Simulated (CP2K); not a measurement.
**NEXAFS of aziridine from linear-response TDDFT**

Where do the core excitations of aziridine lie (C K and N K edges), and which settings decide that?

Main program and level: CP2K 2026.2; linear-response TDDFT with core-valence separation, all-electron GAPW.

## (1) Set-up

Bond lengths: C1–C2 1.503 Å, C1–N3 1.459 Å, C2–N3 1.459 Å, C1–H4 1.082 Å, C1–H5 1.083 Å, C2–H6 1.083 Å, C2–H7 1.082 Å, N3–H8 1.022 Å. Angles: C1–C2–N3 59.0°, C1–C2–H6 118.2°, C1–C2–H7 118.8°, N3–C2–H6 116.0°, N3–C2–H7 116.8°, H6–C2–H7 115.9°, C2–C1–N3 59.0°, C2–C1–H4 118.8°, C2–C1–H5 118.2°, N3–C1–H4 116.8°, N3–C1–H5 116.0°, H4–C1–H5 115.9°, C1–N3–C2 62.0°, C1–N3–H8 111.0°.

## (2) Geometry

The start structure is a rough guess, built from the bonding pattern.

run.inp

```
&GLOBAL
  PROJECT mol
  RUN_TYPE GEO_OPT
  PRINT_LEVEL LOW
  PREFERRED_DIAG_LIBRARY SCALAPACK
&END GLOBAL
&MOTION
  &GEO_OPT
    OPTIMIZER BFGS
    MAX_ITER 60
    MAX_FORCE 6.0E-4
    MAX_DR 6.0E-3
    RMS_DR 3.0E-3
  &END GEO_OPT
&END MOTION
&FORCE_EVAL
  &DFT
    BASIS_SET_FILE_NAME BASIS_MOLOPT_UZH
    POTENTIAL_FILE_NAME POTENTIAL_UZH
    CHARGE 0
    &MGRID
      CUTOFF 320
      REL_CUTOFF 40
    &END MGRID
    &SCF
      EPS_SCF 1.0E-6
      MAX_SCF 60
    &END SCF
    &XC
      &XC_FUNCTIONAL PBE
      &END XC_FUNCTIONAL
    &END XC
  &END DFT
  &SUBSYS
    &CELL
      ABC 10 10 10
      PERIODIC XYZ
    &END CELL
    &TOPOLOGY
      &CENTER_COORDINATES
      &END CENTER_COORDINATES
    &END TOPOLOGY
    &COORD
      C     0.793800   -0.067700    0.025200
      C    -0.660000   -0.447000   -0.004800
      N    -0.201800    0.818500   -0.567000
      H     1.231900    0.247900    0.963300
      H     1.464800   -0.558200   -0.668900
      H    -0.978700   -1.195600   -0.719300
      H    -1.232200   -0.394900    0.912400
      H    -0.417800    1.596900    0.058900
    &END COORD
    &KIND C
      BASIS_SET TZV2P-MOLOPT-PBE-GTH-q4
      POTENTIAL GTH-PBE-q4
    &END KIND
    &KIND N
      BASIS_SET TZV2P-MOLOPT-PBE-GTH-q5
      POTENTIAL GTH-PBE-q5
    &END KIND
    &KIND H
      BASIS_SET TZV2P-MOLOPT-PBE-GTH-q1
      POTENTIAL GTH-PBE-q1
    &END KIND
  &END SUBSYS
&END FORCE_EVAL
```

The run is started by

```
> OMP_NUM_THREADS=2 cp2k.psmp -i run.inp -o run.out
```

Numbers of over 12 decimals in the logs are rounded to 6 here.

Output:

```text
 [... set-up and first SCF ...]
    13 DIIS/Diag.  0.10E-05    0.3     0.00000063       -24.2480167201 -5.15E-13
  *** SCF run converged in    13 steps ***
  Electronic density on regular grids:        -18.0000000004       -0.0000000004
  Core density on regular grids:               17.9999999988       -0.0000000012
  Total charge density on r-space grids:       -0.0000000016
  Total charge density g-space grids:          -0.0000000016
  Overlap energy of the core charge distribution:               1.66381e-06
[...]
Total charge density on r-space grids:       -0.0000000007
  Total charge density g-space grids:          -0.0000000007
  Overlap energy of the core charge distribution:               1.35006e-06
  Self energy of the core charge distribution:                -58.542460
  Core Hamiltonian energy:                                     18.129630
  Hartree energy:                                              23.966849
  Exchange-correlation energy:                                 -7.803723
  Total energy:                                               -24.249703
 ENERGY| Total FORCE_EVAL ( QS ) energy [hartree]            -24.249703
```

Elapsed: 51 s, on 2 threads of Arm Neoverse V2, shared host; peak memory 0.6 GiB; 94 s of CPU time.

The optimisation converged. Bond lengths (Å): C1–C2 1.488, C1–N3 1.483, C2–N3 1.484, C–H 1.090, N–H 1.024.

## (3) C K edge, PBEh(45%), aug-cc-pVDZ

One atom of each bonding pattern is excited: C1 (bonded to C, N and 2 H), counted 2 times.

run.inp

```
&GLOBAL
  PROJECT mol
  RUN_TYPE ENERGY
  PRINT_LEVEL LOW
  PREFERRED_DIAG_LIBRARY SCALAPACK
&END GLOBAL
&FORCE_EVAL
  &DFT
    BASIS_SET_FILE_NAME EMSL_BASIS_SETS
    POTENTIAL_FILE_NAME POTENTIAL
    AUTO_BASIS RI_XAS MEDIUM
    CHARGE 0
    &MGRID
      CUTOFF 300
      REL_CUTOFF 50
      NGRIDS 5
    &END MGRID
    &QS
      METHOD GAPW
    &END QS
    &POISSON
      PERIODIC NONE
      PSOLVER WAVELET
    &END POISSON
    &SCF
      SCF_GUESS ATOMIC
      EPS_SCF 1.0E-07
      MAX_SCF 60
    &END SCF
    &XC
      &XC_FUNCTIONAL
        &HYB_GGA_XC_PBEH
          _BETA 0.45
        &END HYB_GGA_XC_PBEH
      &END XC_FUNCTIONAL
      &HF
        FRACTION 0.45
        &MEMORY
          MAX_MEMORY 3000
        &END MEMORY
      &END HF
    &END XC
    &XAS_TDP
      &DONOR_STATES
        DEFINE_EXCITED BY_INDEX
        ATOM_LIST 1
        STATE_TYPES 1s
        N_SEARCH 3
        LOCALIZE
      &END DONOR_STATES
      TAMM_DANCOFF T
      N_EXCITED 30
      GRID C 150 200
      &KERNEL
        RI_REGION 3
        &XC_FUNCTIONAL
          &HYB_GGA_XC_PBEH
            _BETA 0.45
          &END HYB_GGA_XC_PBEH
        &END XC_FUNCTIONAL
        &EXACT_EXCHANGE
          FRACTION 0.45
        &END EXACT_EXCHANGE
      &END KERNEL
    &END XAS_TDP
    &LOCALIZE
    &END LOCALIZE
  &END DFT
  &SUBSYS
    &CELL
      ABC 11 11 11
      PERIODIC NONE
    &END CELL
    &TOPOLOGY
      &CENTER_COORDINATES
      &END CENTER_COORDINATES
    &END TOPOLOGY
    &COORD
      C     0.785026   -0.080564    0.039309
      C    -0.659128   -0.435556   -0.006792
      N    -0.185210    0.834189   -0.610575
      H     1.211522    0.205591    1.002240
      H     1.480930   -0.562805   -0.647868
      H    -1.010268   -1.174773   -0.727437
      H    -1.226950   -0.393419    0.924288
      H    -0.395922    1.607337    0.026834
    &END COORD
    &KIND C
      BASIS_SET aug-cc-pVDZ
      POTENTIAL ALL
    &END KIND
    &KIND N
      BASIS_SET aug-cc-pVDZ
      POTENTIAL ALL
    &END KIND
    &KIND H
      BASIS_SET aug-cc-pVDZ
      POTENTIAL ALL
    &END KIND
  &END SUBSYS
&END FORCE_EVAL
```

Output:

```text
[banner, memory and clock lines left out]
 [... set-up lines ...]
 [... banner ...]
 TOTAL NUMBERS AND MAXIMUM NUMBERS
  Total number of            - Atomic kinds:                                   3
                             - Atoms:                                          8
                             - Shell sets:                                    49
                             - Shells:                                        52
                             - Primitive Cartesian functions:                 86
                             - Cartesian basis functions:                    120
                             - Spherical basis functions:                    114
  Maximum angular momentum of the orbital basis functions:                     2
 SCF PARAMETERS         Density guess:                                    ATOMIC
                        max_scf:                                              60
                        max_scf_history:                                       0
                        max_diis:                                              4
                        eps_scf:                                        1.00E-07
                        eps_scf_history:                                0.00E+00
                        eps_diis:                                       1.00E-01
                        eps_eigval:                                     1.00E-05
                        level_shift [a.u.]:                             0.000000
                        Mixing method:                           DIRECT_P_MIXING
                        No outer SCF
 Extrapolation method: initial_guess
 Number of electrons:                                                         24
 Number of occupied orbitals:                                                 12
 Number of molecular orbitals:                                                12
 Number of orbital functions:                                                114
 Number of independent orbital functions:                                    114
 SCF WAVEFUNCTION OPTIMIZATION
  Step     Update method      Time    Convergence         Total energy    Change
     1 P_Mix/Diag. 0.40E+00    3.9     0.45275587      -134.5873070680 -1.35E+02
     2 P_Mix/Diag. 0.40E+00    1.0     0.21528550      -134.1450311623  4.42E-01
     3 P_Mix/Diag. 0.40E+00    1.0     0.12899146      -133.9577750529  1.87E-01
     4 P_Mix/Diag. 0.40E+00    1.0     0.08627290      -133.8753212597  8.25E-02
     5 DIIS/Diag.  0.64E-02    1.0     0.06888069      -133.8369225368  3.84E-02
     6 DIIS/Diag.  0.25E-02    1.0     0.00631077      -133.7955661750  4.14E-02
     7 DIIS/Diag.  0.68E-02    1.0     0.00978668      -133.7955038074  6.24E-05
     8 DIIS/Diag.  0.34E-03    1.0     0.00053400      -133.7955760414 -7.22E-05
     9 DIIS/Diag.  0.14E-03    1.0     0.00007507      -133.7955763318 -2.90E-07
    10 DIIS/Diag.  0.11E-04    1.1     0.00001039      -133.7955763584 -2.66E-08
    11 DIIS/Diag.  0.12E-04    1.0     0.00000589      -133.7955763586 -1.97E-10
    12 DIIS/Diag.  0.39E-05    1.0     0.00000173      -133.7955763587 -5.83E-11
    13 DIIS/Diag.  0.13E-05    1.0     0.00000111      -133.7955763587 -9.52E-12
    14 DIIS/Diag.  0.21E-06    1.0     0.00000010      -133.7955763587 -1.48E-12
  *** SCF run converged in    14 steps ***
  Electronic density on regular grids:        -18.3670907229        5.6329092771
  Core density on regular grids:               24.0000000000       -0.0000000000
  Hard and soft densities (Lebedev):         -126.8445941776     -121.2116847498
  Total Rho_soft + Rho1_hard - Rho1_soft      -24.0000001506
  Total charge density (r-space):              -0.0000001506
  Total Rho_soft + Rho0_soft (g-space):        -0.0000001889
  Overlap energy of the core charge distribution:               3.73718e-06
  Self energy of the core charge distribution:               -113.077440
  Core Hamiltonian energy:                                    -19.625468
  Hartree energy:                                              43.118544
  Exchange-correlation energy:                                 -4.746855
  Hartree-Fock Exchange energy:                                -8.421609
  GAPW| Exc from hard and soft atomic rho1:                    -6.289929
  GAPW| local Eh = 1 center integrals:                        -24.752822
  Total energy:                                              -133.795576
  !===========================================================================!
  !                              XAS TDP                                      !
  !    Starting TDDFPT driven X-rays absorption spectroscopy calculations     !
  !===========================================================================!
  # Create and initialize the XAS_TDP environment
 LOCALIZE| The spread relative to a set of orbitals is computed
 LOCALIZE| Orbitals to be localized: Those with index between          1 and        3
 LOCALIZE| Spread defined by the Berry phase operator
 LOCALIZE| Optimal unitary transformation generated by Jacobi algorithm
  XAS_TDP| Reference calculation: Restricted Closed-Shell Kohn-Sham
  XAS_TDP| Tamm-Dancoff Approximation (TDA): On
  XAS_TDP| Transition Dipole Representation: VELOCITY
  XAS_TDP| EPS_PGF_XAS: 1.0E-05 (= EPS_PGF_ORB)
  XAS_TDP| EPS_FILTER: 1.0E-10
  XAS_TDP| Radial Grid(s) Info: Kind,  na,  nr
                                   C, 150, 200
  XAS_TDP| RI Region's Radius:  3.00 Ang
  XAS_TDP| XC Kernel Functional(s) used for the kernel:
 [... set-up lines ...]
  XAS_TDP| Exact Exchange Kernel: Yes
  EXACT_EXCHANGE| Scale: 0.450
  EXACT_EXCHANGE| Potential : Coulomb
  EXACT_EXCHANGE| EPS_SCREENING: 1.0E-08
  XAS_TDP| Overlap matrix occupation:  1.00
  # Localizing core orbitals for better identification
    Spread Functional     sum_in -w_i ln(|z_in|^2)    sum_in w_i(1-|z_in|^2)
                          sum_in w_i(1-|z_in|^2)/n
    Initial Spread (Berry) :                 4.3301531506        4.0005396907
                                             1.3335132302
    Localization by iterative Jacobi rotation
    Localization  for spin   1 converged in      2 iterations
    Spread Functional     sum_in -w_i ln(|z_in|^2)    sum_in w_i(1-|z_in|^2)
                          sum_in w_i(1-|z_in|^2)/n
    Total Spread (Berry) :                   0.2676423306        0.2672713777
                                             0.0890904592
  # Diagonalize localized MOs wrt the KS matrix in the subspace of each excited
    atom for better donor state identification.
  # Assign the relevant subset of the    3  lowest energy MOs to excited atoms
                    Associated    Associated        Distance to   MO spread (Ang^2)
  Spin  MO index    atom index     atom kind    MO center (Ang)   -w_i ln(|z_ij|^2)
     1         2             1             C          9.804E-05           2.756E-02
  # Integrating the xc kernel on the atomic grids ...
      Excited atom, natoms in RI_REGION:
                 1                    8
  # Computing the RI 3-center Coulomb integrals ...
  # Computing the RI 3-center Exchange integrals for batch    1(/   1) of 1 atoms of kind: C
  # Start of calculations for donor state of type 1s for atom   1 of kind C
    The following localized MO(s) have been associated with the donor state(s)
    based on the overlap with the components of a minimal STO basis:
                                             Spin   MO index     overlap(sum)
                                                1          2          0.99183
    The next best overlap for spin 1 is 0.00000 for MO with index    1
    Mulliken population analysis retricted to the associated MO(s) yields:
                                                  Spin  MO index     charge
                                                     1         2      0.992
    Calculations done:
    First singlet XAS excitation energy (eV):                284.480386
  !===========================================================================!
  !     End of TDDFPT driven X-rays absorption spectroscopy calculations      !
  !===========================================================================!
 ENERGY| Total FORCE_EVAL ( QS ) energy [hartree]           -133.795576
```

Wall time 22 s (2 threads); peak memory 1.2 GiB; 38 s of CPU time.

114 basis functions. The leading line of an atom is its first one with 35 % of the strongest within 2.5 eV of its lowest line over the strength cut. The first lines with a strength over 0.0015, states within 0.01 eV together:

```
                                atom  energy (eV)  states  strength, one atom
C1 (bonded to C, N and 2 H), 2 alike       284.48       1              0.0107
                                           284.92       1              0.0185
                                           285.09       1              0.0206
                                           285.50       1              0.0086
                                           285.73       1              0.0158
                                           286.64       1              0.0030
                                           286.72       1              0.0017
```

On this uncorrected scale the thresholds (GW2X ionisation energy less its shift, from the run below) lie at C1 286.6 eV; lines above them are discretised continuum.

Broadened with Gaussians of full width 0.5 eV, alike atoms added (oscillator strength per eV; rows of zeros left out):

```
E (eV)    sum
284.00  0.003
284.25  0.023
284.50  0.051
284.75  0.090
285.00  0.139
285.25  0.100
285.50  0.079
285.75  0.076
286.00  0.029
286.25  0.006
286.50  0.014
286.75  0.026
287.00  0.036
287.25  0.069
287.50  0.078
287.75  0.043
288.00  0.039
288.25  0.039
288.50  0.024
288.75  0.023
289.00  0.022
289.25  0.028
289.50  0.049
289.75  0.034
290.00  0.011
290.25  0.013
290.50  0.021
290.75  0.024
291.00  0.017
291.25  0.016
291.50  0.021
291.75  0.028
292.00  0.027
292.25  0.016
292.50  0.022
292.75  0.024
293.00  0.016
293.25  0.008
293.50  0.041
293.75  0.100
294.00  0.081
294.25  0.030
294.50  0.033
294.75  0.035
```

## (4) GW2X correction, C K edge

Changed: GW2X switched on. The orbitals of the earlier run with this functional and basis are copied in, so most of the SCF is skipped.

Edit run.inp of step 3 so:

```diff
@@ -25,3 +25,3 @@
     &SCF
-      SCF_GUESS ATOMIC
+      SCF_GUESS RESTART
       EPS_SCF 1.0E-07
@@ -64,2 +64,4 @@
       &END KERNEL
+      &GW2X
+      &END GW2X
     &END XAS_TDP
```

Output:

```text
 [... SCF ...]
 Total energy:                                              -133.795576
 [...]
  # Start of calculations for donor state of type 1s for atom   1 of kind C
    The following localized MO(s) have been associated with the donor state(s)
    based on the overlap with the components of a minimal STO basis:
                                             Spin   MO index     overlap(sum)
                                                1          2          0.99183
    The next best overlap for spin 1 is 0.00000 for MO with index    1
    Mulliken population analysis retricted to the associated MO(s) yields:
                                                  Spin  MO index     charge
                                                     1         2      0.992
    - GW2X correction for donor MO with spin  1 and MO index    2:
                             iteration                convergence (eV)
                                     1                       11.452257
                                     2                        1.435750
                                     3                        0.010712
                                     4                        0.000001
      Final GW2X shift for this donor MO (eV):   6.188459
    Calculations done:
    First singlet XAS excitation energy (eV):                290.668840
    Ionization potentials for XPS (GW2X):                    292.801131
  !===========================================================================!
  !     End of TDDFPT driven X-rays absorption spectroscopy calculations      !
  !===========================================================================!
 ENERGY| Total FORCE_EVAL ( QS ) energy [hartree]           -133.051869
```

Elapsed: 9 s, on 2 threads; peak memory 1.1 GiB.

The closing ENERGY line (-133.052 Ha) differs from the SCF total energy (-133.796 Ha); it is printed after the GW2X step and isn't used here.

Against PBEh(45%) in aug-cc-pVDZ, the leading line moves by +6.19 eV, to 290.67 eV.

```
atom  GW2X shift (eV)  core ionisation energy (eV)  leading line (eV)  term value (eV)
  C1             6.19                       292.80             290.67             2.13
```

## (5) N K edge, PBEh(45%), aug-cc-pVDZ

One atom of each bonding pattern is excited: N3 (bonded to 2 C and H).

Edit run.inp of step 4 so:

```diff
@@ -45,3 +45,3 @@
         DEFINE_EXCITED BY_INDEX
-        ATOM_LIST 1
+        ATOM_LIST 3
         STATE_TYPES 1s
@@ -52,3 +52,3 @@
       N_EXCITED 30
-      GRID C 150 200
+      GRID N 150 200
       &KERNEL
@@ -64,4 +64,2 @@
       &END KERNEL
-      &GW2X
-      &END GW2X
     &END XAS_TDP
```

Output:

```text
 [... SCF ...]
 Total energy:                                              -133.795576
 [...]
  # Start of calculations for donor state of type 1s for atom   3 of kind N
    The following localized MO(s) have been associated with the donor state(s)
    based on the overlap with the components of a minimal STO basis:
                                             Spin   MO index     overlap(sum)
                                                1          1          0.99557
    The next best overlap for spin 1 is 0.00000 for MO with index    1
    Mulliken population analysis retricted to the associated MO(s) yields:
                                                  Spin  MO index     charge
                                                     1         1      0.996
    Calculations done:
    First singlet XAS excitation energy (eV):                398.040890
  !===========================================================================!
  !     End of TDDFPT driven X-rays absorption spectroscopy calculations      !
  !===========================================================================!
 ENERGY| Total FORCE_EVAL ( QS ) energy [hartree]           -133.795576
```

Elapsed: 8.4 s, on 2 threads; peak memory 1.1 GiB.

114 basis functions. The leading line of an atom is its first one with 35 % of the strongest within 2.5 eV of its lowest line over the strength cut. The first lines with a strength over 0.0015, states within 0.01 eV together:

```
                    atom  energy (eV)  states  strength, one atom
N3 (bonded to 2 C and H)       398.04       1              0.0112
                               398.87       1              0.0466
                               398.99       1              0.0134
                               399.51       2              0.0017
                               400.43       1              0.0166
                               400.56       1              0.0060
                               401.29       1              0.0102
```

On this uncorrected scale the thresholds (GW2X ionisation energy less its shift, from the run below) lie at N3 400.5 eV; lines above them are discretised continuum.

Broadened with Gaussians of full width 0.5 eV, alike atoms added (oscillator strength per eV; rows of zeros left out):

```
E (eV)    sum
397.50  0.001
397.75  0.008
398.00  0.021
398.25  0.014
398.50  0.023
398.75  0.087
399.00  0.098
399.25  0.031
399.50  0.006
399.75  0.002
400.00  0.005
400.25  0.026
400.50  0.040
400.75  0.018
401.00  0.010
401.25  0.023
401.50  0.029
401.75  0.024
402.00  0.009
402.25  0.005
402.50  0.005
402.75  0.014
403.00  0.029
403.25  0.019
403.50  0.014
403.75  0.018
404.00  0.010
404.25  0.003
404.50  0.001
404.75  0.001
405.25  0.002
405.50  0.006
405.75  0.006
406.00  0.004
406.25  0.016
406.50  0.030
406.75  0.020
407.00  0.014
407.25  0.007
407.50  0.001
408.50  0.001
408.75  0.001
```

(Continued in part 2 of 2.)

[Banner, clock and machine lines of the logs are left out without a mark of their own.]

[Logs are printed without paths, hosts, clocks, repeated set-up lines and the standing remarks that a program may print on its own settings, such as how far it seeks lower states.]

[Hosts, paths, dates, database ids (printed as entryN), source tags and the programs' standing remarks are cut or masked in the printed files.]
